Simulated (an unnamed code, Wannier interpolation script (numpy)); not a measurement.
# Spin Hall response of honeycomb InBi sheet capped with H on both sides

How well does honeycomb InBi sheet capped with H on both sides turn a charge current into a spin current?

Calculated with the unnamed code; PBE, plane waves, spinors with spin–orbit coupling; Wannier interpolation.

## 1. The starting structure

The cell holds 4 atoms: 1 In, 1 Bi and 2 H. Its edges and angles: a = 5.160 Å, b = 5.160 Å, c = 17.120 Å, α = 90.0°, β = 90.0°, γ = 120.0°. own sheet built from covalent radii, 13 A of vacuum; start for a relaxation. Vacuum lies along c.

 

## 2. Coarse relaxation

The built sheet is only a guess, so atoms and in-plane cell are relaxed first, cheaply: no spin–orbit coupling and a coarse mesh. The height of the cell is held.

input.yaml reads:

```yaml
crystal:
  lattice:
    - [5.159978, 0.0, 0.0]
    - [-2.579989, 4.468672, 0.0]
    - [0.0, 0.0, 17.12]
  atoms:
    - { symbol: In, position: [0.33333333, 0.66666667, 0.51839953] }
    - { symbol: Bi, position: [0.66666667, 0.33333333, 0.4833528] }
    - { symbol: H, position: [0.33333333, 0.66666667, 0.61945093] }
    - { symbol: H, position: [0.66666667, 0.33333333, 0.37879673] }
kpoints:
  mp_grid: { grid: [4, 4, 1] }
scf:
  occupations: { method: fermi_dirac, width: 0.05 }
  max_iter: 100
hamiltonian:
  xc: pbe
relax:
  adjacent_minimum: "off"
  f_tol: 0.05
  max_steps: 40
  cell: { fix: [c, alpha, beta] }
```

Launch:

```console
$ dft run input.yaml --threads 4 --pin off --max-ram 10240MiB --backend cpu --events-out ev --progress --plain --runs-dir out
```

Numbers of over 12 decimals in the logs are rounded to 6 here.

Output:

```text
Engine: dft, x86_64-unknown-linux-gnu
Pseudopotentials: kind: paw
Pseudopotential: In, paw, valence charge 13, recommended cutoff 420 eV (normal), In.paw
Pseudopotential: Bi, paw, valence charge 15, recommended cutoff 420 eV (normal), Bi.paw
Pseudopotential: H, paw, valence charge 1, recommended cutoff 420 eV (normal), H.paw
Functional definition: PBE
  parameter kappa = 0.804
[...]
cell:  # Å, volume = 357.9488 Å³
    - [4.913526, -1.824109048811817e-17, 0]
    - [-2.456763, 4.255239, 0]
    - [0, 0, 17.12]
  atoms:
    - { symbol: In, position: [0.333333, 0.666667, 0.525036] }
    - { symbol: Bi, position: [0.666667, 0.333333, 0.476210] }
    - { symbol: H, position: [0.333333, 0.666667, 0.627280] }
    - { symbol: H, position: [0.666667, 0.333333, 0.371474] }
[key lines of the parts left out:]
SCF converged after 7 iterations
Free energy (F): -18024.867736 eV
Fermi energy:    -2.434079 eV
P = ⅓ Tr σ = -0.0042 GPa (-0.042 kbar)
```

The job ended after 11 s (4 threads of Intel Xeon Platinum 8488C (Sapphire Rapids), shared host; peak memory 0.72 GiB).

The steps of the relaxation:

```
step  energy less that of the first step (eV)  largest force component (eV/Å)  pressure (GPa)  volume (Å³)
   1                                   0.0000                          0.3776           -0.21       394.76
   2                                  -0.0210                          0.5328           -0.49       382.90
   3                                  -0.0762                          0.0616           -0.30       379.02
   4                                  -0.0985                          0.0818           -0.12       368.02
   5                                  -0.1063                          0.0725            0.01       358.46
   6                                  -0.1068                          0.0036            0.00       357.95
  7*                                  -0.1039                          0.0042            0.00       357.95
```

Relaxation steps marked * repeat the geometry before them on a plane-wave basis chosen anew for their cell, so energy and pressure can jump there.

The run keeps the 6 symmetry operations that it works with, so distortions that break them were not tested.

```
cell as run  before  after  change
      a (Å)   5.160  4.914  -4.8 %
      b (Å)   5.160  4.914  -4.8 %
```

The atoms that moved most (Å, along periodic axes as changes of fractional coordinates times the final cell, across vacuum about the mean position):

```
atom     dx     dy      dz  length
  H3  0.000  0.000   0.134   0.134
  H4  0.000  0.000  -0.125   0.125
 Bi2  0.000  0.000  -0.122   0.122
 In1  0.000  0.000   0.114   0.114
```

The relaxed structure:

```cif
data_structure
_symmetry_space_group_name_H-M 'P 1'
_symmetry_Int_Tables_number 1
_cell_length_a 4.9135
_cell_length_b 4.9135
_cell_length_c 17.1200
_cell_angle_alpha 90.000
_cell_angle_beta 90.000
_cell_angle_gamma 120.000
_cell_volume 357.95
loop_
_atom_site_label
_atom_site_type_symbol
_atom_site_fract_x
_atom_site_fract_y
_atom_site_fract_z
_atom_site_occupancy
In1 In 0.33333 0.66667 0.52504 1
Bi2 Bi 0.66667 0.33333 0.47621 1
H3 H 0.33333 0.66667 0.62728 1
H4 H 0.66667 0.33333 0.37147 1
```

## 3. Relaxation

A finer mesh and a tighter force limit carry the relaxation on; a new start also renews the basis for the changed cell.

input.yaml reads:

```yaml
crystal:
  lattice:
    - [4.9135262771, 0.0, 0.0]
    - [-2.4567631386, 4.2552385782, 0.0]
    - [0.0, 0.0, 17.12]
  atoms:
    - { symbol: In, position: [0.3333333333, 0.6666666667, 0.5250360957] }
    - { symbol: Bi, position: [0.6666666667, 0.3333333333, 0.4762102314] }
    - { symbol: H, position: [0.3333333333, 0.6666666667, 0.627279874] }
    - { symbol: H, position: [0.6666666667, 0.3333333333, 0.3714737888] }
kpoints:
  mp_grid: { grid: [6, 6, 1] }
scf:
  occupations: { method: fermi_dirac, width: 0.05 }
  max_iter: 100
hamiltonian:
  xc: pbe
relax:
  adjacent_minimum: "off"
  f_tol: 0.01
  max_steps: 60
  cell: { fix: [c, alpha, beta] }
```

Output:

```text
[...]
Crystal: 4 atoms, lattice volume = 357.949 Å³
Basis set: ecut = 420 eV, 6999 PW (Γ), exchange–correlation on 72×72×240 points (8 copies of the dense FFT grid, shifted against one another)
Bands: 19, of which v1, the nominal top of the filled ones, is band 15 counted from 1 (14 counted from 0)
Symmetry: 6 space group operations
[...]
k-points: 7 of 36 (time reversal used)
[...]
--- Relaxed structure (3 steps of the walk, 2 accepted, 1 SCFs on fresh bases) ---
[...]
cell:  # Å, volume = 356.1567 Å³
    - [4.901211, 2.8795268415555318e-11, 0]
    - [-2.450605, 4.244573, 0]
    - [0, 0, 17.12]
  atoms:
    - { symbol: In, position: [0.333333, 0.666667, 0.525490] }
    - { symbol: Bi, position: [0.666667, 0.333333, 0.475728] }
    - { symbol: H, position: [0.333333, 0.666667, 0.627776] }
    - { symbol: H, position: [0.666667, 0.333333, 0.371006] }
[key lines of the parts left out:]
SCF converged after 5 iterations
Free energy (F): -18024.935404 eV
Fermi energy:    -2.412077 eV
P = ⅓ Tr σ = -0.0308 GPa (-0.308 kbar)
```

Elapsed: 3.6 s, on 4 threads; peak memory 0.74 GiB.

Step by step:

```
step  energy less that of the first step (eV)  largest force component (eV/Å)  pressure (GPa)  volume (Å³)
   1                                   0.0000                          0.0168           -0.04       357.95
   2                                   0.0020                          0.1221           -0.09       355.64
   3                                  -0.0009                          0.0081           -0.03       356.16
  4*                                  -0.0007                          0.0082           -0.03       356.16
```

Relaxation steps marked * repeat the geometry before them on a plane-wave basis chosen anew for their cell, so energy and pressure can jump there. Relaxation step 2 was tried and not accepted.

The run keeps the 6 symmetry operations that it works with, so distortions that break them were not tested.

```
cell as run  before  after  change
      a (Å)   4.914  4.901  -0.3 %
      b (Å)   4.914  4.901  -0.3 %
```

The relaxed structure:

```xyz
4
Lattice="4.9012 0.0000 0.0000 -2.4506 4.2446 0.0000 0.0000 0.0000 17.1200" Properties=species:S:1:pos:R:3
In    0.0000    2.8297    8.9964
Bi    2.4506    1.4149    8.1445
H     0.0000    2.8297   10.7475
H     2.4506    1.4149    6.3516
```

The relaxations use PAW potentials, the runs below norm-conserving ones.

## 4. The state with spin–orbit coupling

Without spin–orbit coupling the spin Hall conductivity of a non-magnetic crystal vanishes, so the run uses two-component states. It also sets the energy scale for the windows of the Wannier step. A path through the zone is solved too, as a test for the model.

input.yaml reads:

```yaml
crystal:
  lattice:
    - [4.9012107559, 0.0, 0.0]
    - [-2.450605378, 4.2445730239, 0.0]
    - [0.0, 0.0, 17.12]
  atoms:
    - { symbol: In, position: [0.3333333333, 0.6666666667, 0.525490123] }
    - { symbol: Bi, position: [0.6666666667, 0.3333333333, 0.4757278919] }
    - { symbol: H, position: [0.3333333333, 0.6666666667, 0.6277760084] }
    - { symbol: H, position: [0.6666666667, 0.3333333333, 0.3710059666] }
kpoints:
  mp_grid: { grid: [5, 5, 1] }
  band_path:
    path:
      - [0.0, 0.0, 0.0]
      - [0.5, 0.0, 0.0]
      - [0.3333333333, 0.3333333333, 0.0]
      - [0.0, 0.0, 0.0]
    npoints: 15
scf:
  occupations: { method: fermi_dirac, width: 0.05 }
  n_extra_bands: 12
  max_iter: 120
hamiltonian:
  xc: pbe
  pseudopotentials: { kind: nc_fr }
magnetization:
  noncollinear: true
  spin_orbit: true
basis:
  ecutwfc: 780.0
output:
  write_bands: true
  eigenvalues: true
checkpoint:
  write: ck
```

Output:

```text
Warning: basis.ecutwfc = 780 eV is below the records' recommended 979.609905 eV, and the density's cutoff is lower with it unless basis.ecutrho_ratio is high enough to keep the records' density cutoff: compare with a run at a higher cutoff
[...]
non-collinear run that drives no moment, with spin-orbit: no starting moment large enough to seed its density (crystal.atoms[].spin), no starting occupations that ask for one, no magnetisation constraint and no magnetic field, so the semilocal B_xc is pinned to zero
Crystal: 4 atoms, lattice volume = 356.157 Å³
Basis set: ecut = 780 eV, 17609 PW (Γ)
Bands: 42, of which v1, the nominal top of the filled ones, is band 30 counted from 1 (29 counted from 0)
Symmetry: 6 space group operations + 6 with time reversal
[...]
k-points: 5 of 25 (time reversal used)
Projection manifold: j_resolved (fully-relativistic pseudo-atomic orbitals)
[...]
SCF iter   1: F=—  HF=-4060.207874 eV  |F-HF|=—  |Δ(HF+E_count)|=         —  Δρ=2.24e-2  dr2=2.03e0  dr2_m=0.00e0 (ungated)  ethr=3.10e-3  |M|=0.00e0 ∫|m|=0.00e0 μB  |m|>n=0.0e0 m-floor=0.0e0 τ_xc=0.0e0  β_m=0.30  ⟨swp⟩=10.4  Hψ=1272  notcnv=0  defer=3
[...]
spin=Noncollinear: Resta preconditioning applied to the charge; magnetization (m_x, m_y, m_z) channels mix plain (no charge-response kernel on spin).
SCF iter   2: F=—  HF=-4059.752809 eV  |F-HF|=—  |Δ(HF+E_count)|=   4.55e-1  Δρ=1.26e-2  dr2=6.26e-1  dr2_m=0.00e0 (ungated)  ethr=3.10e-3  |M|=0.00e0 ∫|m|=0.00e0 μB  |m|>n=0.0e0 m-floor=0.0e0 τ_xc=0.0e0  β_m=0.48  ⟨swp⟩=3.0  Hψ=330  notcnv=0  defer=24
[...]
SCF iter   9: F=-4059.572431 eV  HF=-4059.572431 eV  |F-HF|=1.04e-8  |Δ(HF+E_count)|=   2.30e-7  Δρ=2.45e-6  dr2=1.57e-8  dr2_m=0.00e0 (ungated)  ethr=3.33e-10  |M|=0.00e0 ∫|m|=0.00e0 μB  |m|>n=0.0e0 m-floor=0.0e0 τ_xc=0.0e0  ⟨swp⟩=17.0  Hψ=1518  notcnv=0
SCF 1 converged in 9 iterations: F = -4059.572431 eV  dr2 = 1.57e-8
NSCF: frozen V_eff on 46 k-points
SCF converged after 9 iterations
Magnetization: |M| = 0.0000 μB,  M = (+0.0000, +0.0000, +0.0000) μB
Absolute magnetization: 0.0000 μB (∫|m|)
  site 0: m = (+0.0000, +0.0000, +0.0000) μB, |m| = 0.0000 μB  (R = 0.72 Å)
  site 1: m = (+0.0000, +0.0000, +0.0000) μB, |m| = 0.0000 μB  (R = 0.74 Å)
  site 2: m = (+0.0000, +0.0000, +0.0000) μB, |m| = 0.0000 μB  (R = 0.72 Å)
  site 3: m = (+0.0000, +0.0000, +0.0000) μB, |m| = 0.0000 μB  (R = 0.74 Å)
Free energy (F): -4059.572431 eV
[...]
Internal energy: -4059.570708 eV  (E = F + TS)
E sigma→0 (E₀):  -4059.571570 eV
Entropy (-TS):   -0.001724 eV (-0.431 meV/atom)
Fermi energy:    -2.105418 eV
[...]
--- Band table (eV; the first three rows and the last of 5) ---
  k-point 0: bands = [... 26 lower, -3.1458, -3.1458, -2.2468, -2.2468, -1.9641, -1.9641, 0.9053, 0.9053, ... 8 higher]
  k-point 1: bands = [... 26 lower, -4.0262, -3.8428, -2.9289, -2.8939, -0.8320, -0.7650, 0.7880, 0.8762, ... 8 higher]
  k-point 2: bands = [... 26 lower, -4.3671, -4.2249, -3.3958, -3.3905, -0.8069, -0.7848, 0.9427, 0.9860, ... 8 higher]
  k-point 4: bands = [... 26 lower, -4.5493, -4.2880, -4.0361, -3.8910, 0.1553, 0.4634, 0.9307, 1.4043, ... 8 higher]
```

It took 38 s on 4 threads; peak memory 2.9 GiB.

This step gave:

- Fermi energy: -2.105 eV
- gap, the smaller of mesh and path: 0.282 eV

The run, held to time reversal, converged; its Fermi energy lies at -2.11 eV on this program's zero.

The cutoff lies under the one recommended for these potentials, to save time; total energies need not be converged at it.

## 5. Topological invariants

The run restarts from the converged density, follows the filled states over planes of the zone, and reads parities where the symmetry of the state allows it.

input.yaml, the sections that differ from step 4:

```yaml
kpoints:
  mp_grid: { grid: [5, 5, 1] }
checkpoint:
  read: ck
output:
  topological_invariants: true
# crystal, scf, hamiltonian, magnetization, basis: as in step 4
```

Output:

```text
[...]
Crystal: 4 atoms, lattice volume = 356.157 Å³
Basis set: ecut = 780 eV, 17609 PW (Γ)
Bands: 42, of which v1, the nominal top of the filled ones, is band 30 counted from 1 (29 counted from 0)
Symmetry: 6 space group operations + 6 with time reversal
[...]
k-points: 5 of 25 (time reversal used)
[...]
--- Topological invariants of the lowest 30 bands, as many as the electrons (of this functional, at the state reached) ---
  two sampled axes: the sheet's index is ν = 1
  bands 30 and 31 are separated throughout the plane, as estimated from the states at the SCF's k-points
  smallest direct gap kept (no minimum is searched for): 0.2827 eV, known to 2.3e-4 eV, at k = (0.0000, 0.0000, 0.0000) in reciprocal vectors
  plane       ν
  k3 = 0      1
[key lines of the parts left out:]
Converged-ψ floor refinement (derivative, response, wavefunction or occupation consumer): ⟨swp⟩=7.8  Hψ=1802  notcnv=0
SCF converged after 3 iterations
Magnetization: |M| = 0.0000 μB,  M = (+0.0000, +0.0000, +0.0000) μB
Free energy (F): -4059.572431 eV
Fermi energy:    -2.105445 eV
```

The job ended after 23 s (4 threads; peak memory 2.5 GiB; 86 s of CPU time).

Planes of the zone:

```
normal   place  result
    b3  centre   ν = 1
```

The Z₂ index is 1: the filled bands are those of a quantum spin Hall system, with protected edge states across the direct gap.

(Part 1 of 2 ends here.)

[Logs and program files are shortened in this print: banners, set-up blocks, solver, clock and traceback lines can be left out without a mark of their own.]

[Logs are printed without paths, hosts, clocks, repeated set-up lines and the standing remarks that a program may print on its own settings, such as how far it seeks lower states.]

[Hosts, paths, dates, database ids (printed as entryN), source tags and the programs' standing remarks are cut or masked in the printed files.]

[Where a cell is said to come from a database of computed structures, the database is the Materials Project.]

[Lattice constants of own cells that a recipe calls measured were typed without a cited source.]
